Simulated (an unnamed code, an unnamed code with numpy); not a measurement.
# Carriers in GeF2 (invented, CdI2 type), part 3 of 3

Aim: where do the bands of GeF2 (invented, CdI2 type) have their extrema, how heavy are electrons and holes, and what Seebeck coefficient follows?

unnamed code; DFT LDA, scalar-relativistic, plane waves, PAW.

So far, gap on the ground-state mesh (eV): step 2 (a first look on a coarse mesh) 1.73; step 3 (rough relaxation) 1.75; step 4 (relaxation) 1.70; step 5 (tighter thresholds) 1.70; step 7 (effective masses) 1.70.

### Step 8. Boltzmann transport at constant relaxation time (continued)

Rigid bands, constant relaxation time; rows that the mesh does not resolve are left out; y agrees with x. Transport, by row, the first 40 of 48 rows:

```tsv
T (K)	doping (cm^-3, + holes)	mu - E_VBM (eV)	S x (uV/K)	S z (uV/K)	sigma/tau x (1/(Ω m s))	sigma/tau z (1/(Ω m s))	kappa_e/tau x (W/(m K s))	kappa_e/tau z (W/(m K s))	S² sigma/tau x (W/(m K² s))	S² sigma/tau z (W/(m K² s))	R_H, B along z (cm³/C)	Lorenz number (1e-8 V²/K²)	conductivity mass (m_e)	minority/majority carriers	mean S with tau ~ 1/DOS (uV/K)
300	-1.00e21	2.086	-26.7	-28.1	2.14e19	4.65e19	1.55e14	3.37e14	1.53e10	3.67e10	-0.00617	2.41	0.946	1.20e-36	-13.7
300	-3.00e20	1.876	-57.3	-58.1	7.12e18	1.50e19	4.91e13	1.04e14	2.34e10	5.06e10	-0.0208	2.3	0.867	1.30e-32	-35.2
300	-1.00e20	1.778	-109.1	-109.5	2.47e18	5.16e18	1.57e13	3.29e13	2.94e10	6.19e10	-0.0624	2.12	0.837	1.70e-30	-76.7
300	-3.00e19	1.719	-190.8	-191.6	7.54e17	1.57e18	4.41e12	9.21e12	2.75e10	5.77e10	-0.208	1.95	0.823	5.80e-29	-151.1
300	-1.00e19	1.682	-278.1	-279	2.53e17	5.26e17	1.43e12	2.98e12	1.96e10	4.10e10	-0.622	1.88	0.819	7.30e-28	-234.7
300	-3.00e18	1.647	-379.2	-380.1	7.61e16	1.58e17	4.23e11	8.81e11	1.09e10	2.28e10	-2.07	1.85	0.817	9.20e-27	-334.2
300	-1.00e18	1.618	-473.1	-474	2.54e16	5.27e16	1.40e11	2.93e11	5.68e9	1.18e10	-6.22	1.85	0.817	8.60e-26	-427.5
300	-1.00e17	1.558	-671.1	-672.1	2.54e15	5.27e15	1.40e10	2.92e10	1.14e9	2.38e9	-62.1	1.84	0.817	8.70e-24	-625.4
300	1.00e17	0.1855	836.1	819.1	2.34e15	4.74e14	1.35e10	2.18e9	1.64e9	3.18e8	61.5	1.88	1.64	8.70e-24	774.4
300	1.00e18	0.1259	637.8	620.8	2.34e16	4.74e15	1.35e11	2.18e10	9.52e9	1.83e9	6.15	1.88	1.64	8.70e-26	576
300	3.00e18	0.0974	543.3	526.2	7.02e16	1.42e16	4.05e11	6.53e10	2.07e10	3.93e9	2.05	1.89	1.64	9.60e-27	481.6
300	1.00e19	0.0658	440	422.9	2.34e17	4.72e16	1.35e12	2.18e11	4.52e10	8.45e9	0.615	1.89	1.64	8.50e-28	378.5
300	3.00e19	0.0361	346.9	329.4	6.99e17	1.41e17	4.07e12	6.52e11	8.41e10	1.53e10	0.205	1.9	1.65	9.00e-29	285.9
300	1.00e20	6.00e-4	248.2	229.7	2.31e18	4.56e17	1.37e13	2.16e12	1.42e11	2.41e10	0.0613	1.94	1.67	6.80e-30	188.6
300	3.00e20	-0.0395	166.7	145.4	6.73e18	1.27e18	4.19e13	6.26e12	1.87e11	2.69e10	0.0203	2.04	1.72	4.80e-31	109.4
300	1.00e21	-0.1038	98.5	66.7	2.06e19	3.31e18	1.40e14	1.71e13	2.00e11	1.47e10	0.00591	2.22	1.89	1.20e-32	41.9
600	-1.00e21	2.08	-52.9	-55.8	2.12e19	4.62e19	2.93e14	6.47e14	5.94e10	1.44e11	-0.00616	2.32	0.954	1.50e-18	-28.4
600	-3.00e20	1.864	-107	-108.7	6.99e18	1.48e19	8.83e13	1.90e14	8.01e10	1.75e11	-0.0208	2.12	0.881	3.30e-16	-72.1
600	-1.00e20	1.753	-179.9	-181.2	2.41e18	5.06e18	2.82e13	6.01e13	7.80e10	1.66e11	-0.0624	1.96	0.856	8.30e-15	-137.7
600	-3.00e19	1.67	-274.6	-275.8	7.32e17	1.54e18	8.21e12	1.74e13	5.52e10	1.17e11	-0.208	1.88	0.846	1.40e-13	-228.7
600	-1.00e19	1.607	-366.5	-367.7	2.45e17	5.13e17	2.71e12	5.75e12	3.29e10	6.94e10	-0.624	1.85	0.843	1.40e-12	-319.3
600	-3.00e18	1.543	-469.2	-470.5	7.36e16	1.54e17	8.09e11	1.72e12	1.62e10	3.41e10	-2.08	1.84	0.842	1.60e-11	-421.5
600	-1.00e18	1.486	-563.6	-564.9	2.45e16	5.14e16	2.69e11	5.71e11	7.80e9	1.64e10	-6.23	1.84	0.841	1.50e-10	-515.8
600	-1.00e17	1.366	-761.9	-763.2	2.46e15	5.14e15	2.69e10	5.71e10	1.43e9	2.99e9	-62.3	1.84	0.841	1.50e-8	-714
600	1.00e17	0.4342	946.9	897.9	2.03e15	3.19e14	2.41e10	2.10e9	1.82e9	2.57e8	59.3	1.92	1.93	1.50e-8	866.8
600	1.00e18	0.3152	748.5	699.5	2.03e16	3.19e15	2.41e11	2.10e10	1.14e10	1.56e9	5.93	1.92	1.93	1.50e-10	668.5
600	3.00e18	0.2583	653.9	604.8	6.08e16	9.57e15	7.22e11	6.30e10	2.60e10	3.50e9	1.98	1.92	1.93	1.60e-11	573.8
600	1.00e19	0.1958	550.4	501.2	2.02e17	3.18e16	2.41e12	2.10e11	6.13e10	7.99e9	0.593	1.92	1.94	1.50e-12	470.3
600	3.00e19	0.1383	456.3	406.8	6.06e17	9.49e16	7.22e12	6.27e11	1.26e11	1.57e10	0.197	1.92	1.94	1.60e-13	376.2
600	1.00e20	0.0737	354.6	304.1	2.01e18	3.09e17	2.40e13	2.06e12	2.52e11	2.86e10	0.059	1.93	1.96	1.40e-14	274.6
600	3.00e20	0.0105	265.6	212.3	5.90e18	8.71e17	7.15e13	5.99e12	4.16e11	3.93e10	0.0195	1.96	2	1.40e-15	185.5
600	1.00e21	-0.0714	178.8	116.9	1.85e19	2.35e18	2.30e14	1.80e13	5.92e11	3.21e10	0.00562	2.02	2.15	8.40e-17	99
900	-1.00e21	2.068	-77.7	-82.2	2.08e19	4.58e19	4.10e14	9.27e14	1.26e11	3.09e11	-0.00615	2.22	0.966	2.50e-12	-44.3
900	-3.00e20	1.842	-146.4	-149.4	6.82e18	1.46e19	1.22e14	2.68e14	1.46e11	3.25e11	-0.0207	2.02	0.9	1.60e-10	-104.4
900	-1.00e20	1.712	-227.7	-230.2	2.34e18	4.95e18	3.96e13	8.63e13	1.21e11	2.63e11	-0.0624	1.91	0.878	2.50e-9	-181
900	-3.00e19	1.603	-326.3	-328.6	7.09e17	1.50e18	1.17e13	2.55e13	7.55e10	1.62e11	-0.208	1.86	0.87	3.50e-8	-277.4
900	-1.00e19	1.512	-419.4	-421.7	2.37e17	5.01e17	3.88e12	8.43e12	4.17e10	8.90e10	-0.624	1.85	0.867	3.30e-7	-369.9
900	-3.00e18	1.417	-522.6	-524.9	7.12e16	1.50e17	1.16e12	2.53e12	1.95e10	4.14e10	-2.08	1.84	0.866	3.80e-6	-472.8
900	-1.00e18	1.332	-617.1	-619.4	2.38e16	5.01e16	3.90e11	8.42e11	9.04e9	1.92e10	-6.24	1.85	0.866	3.40e-5	-567.3
900	-1.00e17	1.153	-809.4	-817.2	2.39e15	5.03e15	6.79e10	8.77e10	1.57e9	3.36e9	-61.8	2.53	0.865	0.0034	-765
```

Mean of the diagonal. Seebeck coefficient against p-type doping:

```tsv
p-type doping (cm^-3)	300 K (μV/K)	600 K (μV/K)	900 K (μV/K)
1.0e17	830	931	929
1.0e18	632	732	794
3.0e18	538	638	700
1.0e19	434	534	596
3.0e19	341	440	502
1.0e20	242	338	399
3.0e20	160	248	306
1.0e21	87.9	158	210
```

Density of states against energy, zero at the valence-band maximum; read off at these points:

energy (eV), density of states (states/eV/cell) and a bar:
```
    -1.50       0.50 ####
    -1.40       0.74 ######
    -1.30       0.74 ######
    -1.20       0.77 #######
    -1.10       0.80 #######
    -1.00       0.83 #######
    -0.90       0.96 ########
    -0.80       0.98 #########
    -0.70       1.15 ##########
    -0.60       1.34 ############
    -0.50       1.76 ###############
    -0.40       2.98 ##########################
    -0.38       3.48 ##############################
    -0.30       2.26 ###################
    -0.20       1.39 ############
    -0.10       0.57 #####
     0.00       0.05 
     0.10       0.00 
     0.20       0.00 
     0.30       0.00 
     0.40       0.00 
     0.50       0.00 
     0.60       0.00 
     0.70       0.00 
     0.80       0.00 
     0.90       0.00 
     1.00       0.00 
     1.10       0.00 
     1.20       0.00 
     1.30       0.00 
     1.40       0.00 
     1.50       0.00 
     1.60       0.00 
     1.70       0.01 
     1.80       0.07 #
     1.90       0.11 #
     2.00       0.14 #
     2.10       0.17 #
     2.20       0.21 ##
     2.30       0.24 ##
     2.40       0.27 ##
     2.50       0.34 ###
     2.60       0.40 ###
     2.70       0.46 ####
     2.80       0.57 #####
     2.90       0.65 ######
     3.00       0.90 ########
     3.10       0.87 #######
```

Settings: bands on 18×18×12 points, 2244 star functions (5 a point), sums on 90×90×72; no shift of the gap.

The thermal density-of-states mass of electrons, 0.86 mₑ, agrees with 0.87 mₑ from the curvature and the valley count.

### Step 9. Summary of results

| Quantity | Value |
| --- | --- |
| gap | 1.695 eV, indirect |
| valence-band maximum | k = (0.33, 0.33, -0.5) |
| conduction-band minimum | k = (0, 0, -0.5) |
| electron masses (mₑ) | 0.528, 1.11, 1.11 |
| hole masses (mₑ) | 1.08, 1.08, 4.55 |
| hole valleys | 2 |
| Seebeck coefficient at 300 K, n-type 1e19 cm⁻³ (x, y, z) | -278, -278, -279 µV/K |
| Seebeck coefficient at 300 K, p-type 1e19 cm⁻³ (x, y, z) | 440, 440, 423 µV/K |

**Reading.** GeF2 (invented, CdI2 type) has an indirect gap of 1.70 eV at this level, from k = (0.33, 0.33, -0.5) to k = (0, 0, -0.5), with conductivity masses of 0.81 mₑ (from the curvature) for electrons and 1.4 mₑ for holes. The conduction valley is anisotropic: its heaviest mass is 2.1 times its lightest. At 1e20 cm⁻³ and 300 K the power factor over τ is larger for holes, by a factor of 2.6; equal relaxation times are assumed, which favours heavy bands. Between 1e17 and 1e18 cm⁻³ the Seebeck coefficient of holes falls by 198 µV/K, the (k/e) ln 10 = 198 µV/K a decade of a non-degenerate gas. Semilocal functionals usually give gaps that are too small, and light masses that are too light along with them. Spin–orbit coupling is left out, which can shift and split bands of the heavier elements. The structure was built on a prototype and is not known to exist; its stability against other structures was not tested. A zone-centre mode is imaginary: this structure is unstable and would distort. Heavy hole masses rest on level differences of a few meV, which the changing plane-wave count disturbs at this cutoff; they can be off by a quarter.

Measured cost of this study's runs, whether or not they are used above (unnamed code, LDA, GeF2, 3 atoms, cutoff 420 eV), all on 1 × NVIDIA GB200 (shared by up to 2 runs) with 16 threads of Arm Neoverse V2, shared host:

| run | k-mesh | dense mesh | runs | wall time |
| --- | --- | --- | --- | --- |
| SCF | 9×9×4 | – | 1 | 1.3 s |
| cell relaxation | 9×9×4 | – | 1 | 7 s |
| cell relaxation | 9×9×8 | – | 2 | 3.9 to 4.9 s each |
| SCF, dense-mesh levels and bands, from a saved state | 9×9×8 | 18×18×12 | 1 | 2.1 s |
| SCF and states at listed k-points, from a saved state | 9×9×8 | – | 1 | 1.7 s |

Each time is that of one step. Some steps read the files of earlier runs, which need not all be listed here.

[Launcher and loader lines and one remark on files are left out of these logs.]

[Logs are printed without paths, hosts, clocks, repeated set-up lines and the standing remarks that a program may print on its own settings, such as how far it seeks lower states.]

[Hosts, paths, dates, database ids (printed as entryN), source tags and the programs' standing remarks are cut or masked in the printed files.]
